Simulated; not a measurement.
# Sn2SeO (built on the sites of a database entry of SnSe): the cell at rest

Wanted: the relaxed cell of Sn2SeO (built on the sites of a database entry of SnSe).

Main program and level: unnamed code; DFT LDA, scalar-relativistic, plane waves, PAW.

This is a report of a sequence of runs, with most program output left out.

The structure was built from a prototype and need not be the compound's stable phase.

**1. Set-up**

It takes space group Amm2 (No. 38, orthorhombic). Conventional cell: a = 4.118 Å, b = 4.110 Å, c = 11.162 Å, α = 90.00°, β = 90.00°, γ = 90.00°. Nearest to Sn lie 1 Se at 2.63 Å. Sn has 1 O at 2.63 Å and 4 Se at 2.92 Å nearest. Nearest to Se lie 5 Sn at 2.63 to 2.92 Å. O has 1 Sn at 2.63 Å nearest. Farther neighbours and most contacts between anions are not listed.

**2. Probe on a coarse mesh**

A quick single point on a coarse mesh tells whether the cell has a gap and how far it is from rest, which sets the k mesh and smearing that follow.

input.yaml

```yaml
crystal:
  lattice:
    - [2.05501, -5.58096, 0.0]
    - [2.05501, 5.58096, 0.0]
    - [0.0, 0.0, 4.11766]
  atoms:
    - { symbol: Sn, position: [0.88, 0.12, 0.25] }
    - { symbol: Sn, position: [0.12, 0.88, 0.75] }
    - { symbol: Se, position: [0.644, 0.356, 0.25] }
    - { symbol: O, position: [0.356, 0.644, 0.75] }
kpoints:
  mp_grid: { grid: [6, 6, 4] }
hamiltonian:
  xc: lda
scf:
  occupations: { method: gaussian, width: 0.1 }
output:
  forces: true
  stress: true
  eigenvalues: true
```

The run is started by

```sh
$ dft run input.yaml --threads 8 --pin off --max-ram 14336MiB --backend cpu --events-out ev --progress --plain --runs-dir out
```

Elapsed: 2.8 s, on 8 threads of Arm Neoverse N1, shared host; peak memory 0.44 GiB.

A gap read on the k-mesh alone can miss the band edges.

Numbers from this step:

```
pressure           : -8.575 GPa
volume per atom    : 23.61 Å³
gap on the k-mesh  : 0.2842 eV
direct gap on mesh : 0.8297 eV
```

The coarse mesh shows a gap of 0.28 eV and a pressure of -8.6 GPa.

**3. Rough relaxation**

The start is far from rest, so a relaxation with loose tolerances brings it close first.

Edit input.yaml of step 2 so:

```diff
@@ -11,3 +11,3 @@
 kpoints:
-  mp_grid: { grid: [6, 6, 4] }
+  mp_grid: { grid: [6, 6, 6] }
 hamiltonian:
@@ -20 +20,6 @@
   eigenvalues: true
+relax:
+  adjacent_minimum: "off"
+  f_tol: 0.05
+  max_steps: 80
+  cell: { stress_tol: 0.5 }
```

Run time: 32 s. Hardware: 8 threads; peak memory 0.54 GiB.

Relaxation path:

```tsv
step	energy less that of the first step (eV)	largest force component (eV/Å)	pressure (GPa)	volume (Å³)
1	0.0000	1.4567	-8.63	94.45
2	-0.8941	1.0745	-1.33	84.09
3	-0.4472	5.6252	9.06	81.97
4	-1.0146	0.2770	-0.20	83.37
5	-1.0233	0.2524	0.19	82.59
6	-1.0240	0.3351	0.46	82.84
7	-1.0326	0.0450	-0.22	83.05
8*	-1.0226	0.0463	-0.38	83.05
```

Relaxation steps marked * repeat the geometry before them on a plane-wave basis chosen anew for their cell, so energy and pressure can jump there. Relaxation step 3 was tried and not accepted.

Forces are held to the 4 operations that the run works with; a distortion that breaks them can't arise in this run.

```tsv
conventional cell, symmetrised	before	after	change
a (Å)	4.118	3.901	-5.3 %
b (Å)	4.110	3.973	-3.3 %
c (Å)	11.162	10.719	-4.0 %
volume (Å³/atom)	23.61	20.76	-12.1 %
```

The atoms that moved most (Å, as changes of fractional coordinates times the final cell):

```tsv
atom	dx	dy	dz	length
Sn2	0.000	-0.291	0.000	0.291
O4	0.000	0.195	0.000	0.195
Se3	0.000	0.159	0.000	0.159
Sn1	0.000	-0.062	0.000	0.062
```

The relaxed structure:

```cif
data_structure
_symmetry_space_group_name_H-M 'P 1'
_symmetry_Int_Tables_number 1
_cell_length_a 5.7157
_cell_length_b 5.7157
_cell_length_c 3.9008
_cell_angle_alpha 90.000
_cell_angle_beta 90.000
_cell_angle_gamma 139.327
_cell_volume 83.05
loop_
_atom_site_label
_atom_site_type_symbol
_atom_site_fract_x
_atom_site_fract_y
_atom_site_fract_z
_atom_site_occupancy
Sn1 Sn 0.88582 0.11418 0.25000 1
Sn2 Sn 0.14716 0.85284 0.75000 1
Se3 Se 0.62919 0.37081 0.25000 1
O4 O 0.33783 0.66217 0.75000 1
```

Numbers from this step:

| Property | Result |
| --- | --- |
| pressure | -0.3765 GPa |
| volume per atom | 20.76 Å³ |
| gap on the k-mesh | 0 eV |

In this step the volume went from 23.61 to 20.76 Å³/atom.

**4. Bringing the structure to rest**

Harmonic phonons are second derivatives at a point where the forces vanish, and they are wanted at zero stress, so atoms and cell are relaxed first.

input.yaml

```yaml
crystal:
  lattice:
    - [1.9863783272, -5.359434488, 0.0]
    - [1.9863783272, 5.359434488, 0.0]
    - [0.0, 0.0, 3.9007583189]
  atoms:
    - { symbol: Sn, position: [0.8858232973, 0.1141767027, 0.25] }
    - { symbol: Sn, position: [0.1471605373, 0.8528394627, 0.75] }
    - { symbol: Se, position: [0.6291869704, 0.3708130296, 0.25] }
    - { symbol: O, position: [0.3378291949, 0.6621708051, 0.75] }
kpoints:
  mp_grid: { grid: [12, 12, 12] }
hamiltonian:
  xc: lda
scf:
  occupations: { method: gaussian, width: 0.1 }
output:
  forces: true
  stress: true
  eigenvalues: true
  write_density: true
  write_potential: true
  elf: true
  volumetric_format: npy
relax:
  adjacent_minimum: "off"
  f_tol: 0.005
  max_steps: 80
  cell: { stress_tol: 0.05 }
```

Elapsed: 2.1 min, on 8 threads; peak memory 0.96 GiB.

Relaxation path:

```tsv
step	energy less that of the first step (eV)	largest force component (eV/Å)	pressure (GPa)	volume (Å³)
1	0.0000	0.0540	-0.29	83.05
2	-0.0009	0.0243	0.25	82.46
3	-0.0008	0.0138	-0.01	82.80
4	-0.0008	0.0053	0.00	82.80
5	-0.0008	0.0007	0.00	82.81
6*	-0.0004	0.0007	-0.01	82.81
```

Relaxation steps marked * repeat the geometry before them on a plane-wave basis chosen anew for their cell, so energy and pressure can jump there. Relaxation step 2 was tried and not accepted.

Forces are held to the 4 operations that the run works with; a distortion that breaks them can't arise in this run.

```tsv
conventional cell, symmetrised	before	after	change
a (Å)	3.901	3.896	-0.1 %
b (Å)	3.973	3.969	-0.1 %
c (Å)	10.719	10.709	-0.1 %
volume (Å³/atom)	20.76	20.70	-0.3 %
```

The relaxed structure:

```xyz
4
Lattice="1.9847 -5.3544 0.0000 1.9847 5.3544 0.0000 0.0000 0.0000 3.8963" Properties=species:S:1:pos:R:3 pbc="T T T"
Sn    1.9847   -4.1327    0.9741
Sn    1.9847    3.7818    2.9222
Se    1.9847   -1.3905    0.9741
O     1.9847    1.7414    2.9222
```

This step gave:

```yaml
pressure: -0.006397 GPa
volume_per_atom: 20.70 Å³
```

Electrostatic potential energy in the ac plane of the conventional cell at fractional y = 0.000, with atoms of Sn and Se and O within 0.2 Å of it. With pseudopotentials it is smooth inside the atoms' cores, unlike the true potential.

Ten even steps from '_' (-12 eV) to '@' (27 eV), each cell a mean:
```
++++++++++++====++++++++++++
****++++--::......::==++++**
**++++--..--%%%%**::..==++**
**++++::..**@@@@@@--..==++**
****++--..::++**==..::==++**
******++==--::..::--++++****
********++==....::++********
********++________::********
********++..______::********
**********++==--==**********
************####************
****************************
--==++****************++++==
..__..==++**********++--..__
--::__..++********++==__..--
--::__::++++******++==__..--
____::==++**********++--..__
====++++**************++++==
----==++++**********++++==--
::....--++++******++==::..::
@@%%::..==++******++--..==@@
@@%%--..==++******++::..++@@
--::..--++++******++==::..--
::--==++++**********++====--
```
Columns run along a (3.9 Å; values clipped at the 3rd and 97th percentile), rows up along c (10.7 Å), edges of the conventional cell, whose origin can differ from the input's. Atoms in or near the plane, at fractional coordinates: Sn at (0.00, 0.11), Sn at (0.50, 0.85), Se at (0.00, 0.37), O at (0.50, 0.66).

Valence density in the ac plane of the conventional cell at fractional y = 0.000, with atoms of Sn and Se and O within 0.2 Å of it. It is the smooth field of the valence electrons, not physical close to the nuclei.

Values in e/Å³, 24 rows by 14 columns, each cell a mean:
```
 0  0  0  0  0  0  0  0  0  0  0  0  0  0
 0  0  0  0  0  1  1  1  1  1  0  0  0  0
 0  0  0  0  1  3  7  8  5  2  1  0  0  0
 0  0  0  0  1  5 11 14  9  3  1  0  0  0
 0  0  0  0  1  2  4  5  3  1  0  0  0  0
 0  0  0  0  0  1  1  1  1  0  0  0  0  0
 0  0  0  0  0  1  2  2  1  1  0  0  0  0
 0  0  0  0  1  3  5  6  4  2  0  0  0  0
 0  0  0  0  1  2  5  6  4  1  0  0  0  0
 0  0  0  0  0  1  1  1  1  0  0  0  0  0
 0  0  0  0  0  0  0  0  0  0  0  0  0  0
 0  0  0  0  0  0  0  0  0  0  0  0  0  0
 0  0  0  0  0  0  0  0  0  0  0  0  0  0
 4  2  1  0  0  0  0  0  0  0  0  1  1  3
28 13  3  1  0  0  0  0  0  0  0  1  5 19
23 11  2  1  0  0  0  0  0  0  0  1  5 16
 2  2  1  0  0  0  0  0  0  0  0  1  1  2
 0  0  0  0  0  0  0  0  0  0  0  0  0  0
 0  0  0  0  0  0  0  0  0  0  0  0  0  0
 2  2  1  0  0  0  0  0  0  0  0  0  1  2
11  7  3  1  0  0  0  0  0  0  0  1  4  9
12  8  3  1  0  0  0  0  0  0  0  1  4 10
 3  2  1  0  0  0  0  0  0  0  0  1  1  3
 0  0  0  0  0  0  0  0  0  0  0  0  0  0
```
Columns run along a (3.9 Å), rows up along c (10.7 Å), edges of the conventional cell, whose origin can differ from the input's. Atoms in or near the plane, at fractional coordinates: Sn at (0.00, 0.11), Sn at (0.50, 0.85), Se at (0.00, 0.37), O at (0.50, 0.66).

ELF in the ac plane of the conventional cell at fractional y = 0.000, with atoms of Sn and Se and O within 0.2 Å of it. It is the smooth field of the valence electrons, not physical close to the nuclei.

Values, 24 rows by 14 columns, each cell a mean:
```
0.21 0.20 0.21 0.27 0.38 0.47 0.52 0.53 0.50 0.44 0.33 0.24 0.20 0.20
0.07 0.10 0.20 0.33 0.40 0.40 0.37 0.35 0.38 0.40 0.38 0.27 0.15 0.08
0.08 0.13 0.23 0.32 0.33 0.20 0.08 0.06 0.12 0.26 0.34 0.29 0.19 0.10
0.09 0.14 0.23 0.30 0.28 0.11 0.01 0.00 0.04 0.18 0.32 0.27 0.19 0.11
0.07 0.10 0.17 0.23 0.27 0.21 0.12 0.10 0.15 0.24 0.26 0.21 0.14 0.09
0.04 0.06 0.10 0.17 0.23 0.28 0.29 0.29 0.29 0.26 0.21 0.14 0.08 0.05
0.03 0.05 0.12 0.28 0.50 0.65 0.70 0.71 0.69 0.60 0.41 0.20 0.09 0.04
0.04 0.07 0.20 0.48 0.73 0.77 0.62 0.51 0.70 0.78 0.64 0.34 0.13 0.05
0.05 0.08 0.19 0.47 0.74 0.80 0.70 0.61 0.75 0.80 0.65 0.33 0.13 0.06
0.05 0.06 0.09 0.23 0.50 0.68 0.76 0.77 0.74 0.62 0.38 0.16 0.07 0.05
0.09 0.07 0.06 0.06 0.13 0.25 0.35 0.38 0.32 0.20 0.09 0.06 0.06 0.08
0.38 0.32 0.22 0.11 0.05 0.04 0.04 0.05 0.04 0.04 0.07 0.16 0.27 0.35
0.78 0.74 0.66 0.48 0.24 0.09 0.03 0.02 0.05 0.14 0.34 0.56 0.70 0.76
0.72 0.76 0.78 0.71 0.50 0.24 0.08 0.05 0.13 0.33 0.61 0.75 0.78 0.75
0.29 0.49 0.72 0.77 0.62 0.34 0.13 0.08 0.20 0.46 0.70 0.77 0.64 0.39
0.30 0.50 0.71 0.75 0.61 0.35 0.14 0.09 0.21 0.46 0.69 0.76 0.64 0.40
0.71 0.73 0.73 0.67 0.49 0.26 0.10 0.07 0.15 0.34 0.58 0.71 0.74 0.72
0.66 0.63 0.56 0.43 0.25 0.12 0.05 0.04 0.07 0.17 0.33 0.49 0.59 0.65
0.35 0.34 0.31 0.24 0.15 0.07 0.04 0.03 0.05 0.10 0.19 0.27 0.32 0.35
0.21 0.26 0.31 0.29 0.22 0.13 0.06 0.05 0.08 0.16 0.25 0.31 0.29 0.24
0.03 0.08 0.23 0.35 0.30 0.20 0.10 0.07 0.13 0.25 0.33 0.32 0.17 0.05
0.02 0.07 0.23 0.37 0.34 0.25 0.13 0.09 0.17 0.30 0.36 0.33 0.15 0.03
0.22 0.28 0.36 0.38 0.34 0.25 0.16 0.14 0.19 0.29 0.37 0.38 0.33 0.25
0.41 0.40 0.37 0.33 0.30 0.30 0.34 0.37 0.33 0.29 0.31 0.35 0.39 0.40
```
Columns run along a (3.9 Å), rows up along c (10.7 Å), edges of the conventional cell, whose origin can differ from the input's. Atoms in or near the plane, at fractional coordinates: Sn at (0.00, 0.11), Sn at (0.50, 0.85), Se at (0.00, 0.37), O at (0.50, 0.66).

In this step the volume went from 20.76 to 20.70 Å³/atom.

**5. Tight relaxation**

Phonons need a cell at rest on their own settings, so the relaxation is repeated with tight tolerances on forces and stress, using the mesh and the filling of the phonon run that follows.

input.yaml, the sections that differ from step 4:

```yaml
crystal:
  lattice:
    - [1.9846950652, -5.354405062, 0.0]
    - [1.9846950652, 5.354405062, 0.0]
    - [0.0, 0.0, 3.8962729935]
  atoms:
    - { symbol: Sn, position: [0.8859140324, 0.1140859676, 0.25] }
    - { symbol: Sn, position: [0.1468547888, 0.8531452112, 0.75] }
    - { symbol: Se, position: [0.6298455001, 0.3701544999, 0.25] }
    - { symbol: O, position: [0.3373856785, 0.6626143215, 0.75] }
scf:
  occupations: { method: methfessel_paxton, width: 0.2 }
relax:
  adjacent_minimum: "off"
  f_tol: 0.001
  max_steps: 60
  cell: { stress_tol: 0.01 }
# kpoints, hamiltonian, output: as in step 4
```

It took 98 s on 8 threads; peak memory 0.95 GiB.

Little changed from the start: no atom moved by 0.005 Å and no cell edge by 0.1 %.

This step gave:

- pressure: -0.003191 GPa

ELF in the ac plane of the conventional cell at fractional y = 0.000, with atoms of Sn and Se and O within 0.2 Å of it. It is the smooth field of the valence electrons, not physical close to the nuclei.

Ten even steps from '0' (0.00) to '9' (0.80), each cell a mean:
```
22234566654222
01244444444311
01234200134321
11233100023321
01223211123211
00122333332100
00136888875210
00259976897410
00259987998410
00126899974100
10001344321000
43210000000134
99852100014789
89986200147999
36897410258974
36897411258974
89986310147898
87653100024678
44321000012334
23332100013332
00243210134320
00244311234410
23444311234443
54443344433444
```
Columns run along a (3.9 Å), rows up along c (10.7 Å), edges of the conventional cell, whose origin can differ from the input's. Atoms in or near the plane, at fractional coordinates: Sn at (0.00, 0.11), Sn at (0.50, 0.85), Se at (0.00, 0.37), O at (0.50, 0.66).

Electrostatic potential energy in the ac plane of the conventional cell at fractional y = 0.000, with atoms of Sn and Se and O within 0.2 Å of it. With pseudopotentials it is smooth inside the atoms' cores, unlike the true potential.

Ten even steps from '0' (-12 eV) to '9' (27 eV), each cell a mean:
```
55555544555555
66553211124556
65531388621456
65521699931456
66531256412456
66654321235566
66665411256666
66665000026666
66665100026666
66666543466666
66666677666666
66666666666666
44566666666554
10145666665310
32015666654013
32025566654013
00245666665310
44556666666544
33455666665543
21135566654212
98214566653149
98314566652159
32135566654213
23455666665443
```
Columns run along a (3.9 Å; values clipped at the 3rd and 97th percentile), rows up along c (10.7 Å), edges of the conventional cell, whose origin can differ from the input's. Atoms in or near the plane, at fractional coordinates: Sn at (0.00, 0.11), Sn at (0.50, 0.85), Se at (0.00, 0.37), O at (0.50, 0.66).

Valence density in the ac plane of the conventional cell at fractional y = 0.000, with atoms of Sn and Se and O within 0.2 Å of it. It is the smooth field of the valence electrons, not physical close to the nuclei.

Values in e/Å³, 24 rows by 14 columns, each cell a mean:
```
 0  0  0  0  0  0  0  0  0  0  0  0  0  0
 0  0  0  0  0  1  1  1  1  1  0  0  0  0
 0  0  0  0  1  3  7  8  5  2  1  0  0  0
 0  0  0  0  1  5 11 14  9  3  1  0  0  0
 0  0  0  0  1  2  4  5  3  1  0  0  0  0
 0  0  0  0  0  1  1  1  1  0  0  0  0  0
 0  0  0  0  0  1  2  2  1  1  0  0  0  0
 0  0  0  0  1  3  5  6  4  2  0  0  0  0
 0  0  0  0  1  2  5  6  4  1  0  0  0  0
 0  0  0  0  0  1  1  1  1  0  0  0  0  0
 0  0  0  0  0  0  0  0  0  0  0  0  0  0
 0  0  0  0  0  0  0  0  0  0  0  0  0  0
 0  0  0  0  0  0  0  0  0  0  0  0  0  0
 4  2  1  0  0  0  0  0  0  0  0  1  1  3
28 13  3  1  0  0  0  0  0  0  0  1  5 19
23 11  2  1  0  0  0  0  0  0  0  1  5 16
 2  2  1  0  0  0  0  0  0  0  0  1  1  2
 0  0  0  0  0  0  0  0  0  0  0  0  0  0
 0  0  0  0  0  0  0  0  0  0  0  0  0  0
 2  2  1  0  0  0  0  0  0  0  0  0  1  2
11  7  3  1  0  0  0  0  0  0  0  1  4  9
12  8  3  1  0  0  0  0  0  0  0  1  4 10
 3  2  1  0  0  0  0  0  0  0  0  1  1  3
 0  0  0  0  0  0  0  0  0  0  0  0  0  0
```
Columns run along a (3.9 Å), rows up along c (10.7 Å), edges of the conventional cell, whose origin can differ from the input's. Atoms in or near the plane, at fractional coordinates: Sn at (0.00, 0.11), Sn at (0.50, 0.85), Se at (0.00, 0.37), O at (0.50, 0.66).

The largest force component left is 0.59 meV/Å and the pressure is -0.003 GPa, within the tolerances set. The cell now holds 20.70 Å³/atom.

**6. Outcome**

```json
{"space group after relaxation (within 0.01 Å)": "Amm2", "lattice constant a": "3.897 Å", "lattice constant b": "3.970 Å", "lattice constant c": "10.707 Å", "volume per atom": "20.7 Å³"}
```

In words: The largest force component left is 0.59 meV/Å and the pressure is -0.003 GPa, within the tolerances set. The cell now holds 20.70 Å³/atom. The relaxation keeps the symmetry of its start, so it says nothing on stability against lower symmetry. Spin-orbit coupling is left out, which can matter for the heavy elements here. The starting cell was built on a prototype and not taken from a measurement, so the phase need not exist.

[Logs are printed without paths, hosts, clocks, repeated set-up lines and the standing remarks that a program may print on its own settings, such as how far it seeks lower states.]

[Hosts, paths, dates, database ids (printed as entryN), source tags and the programs' standing remarks are cut or masked in the printed files.]
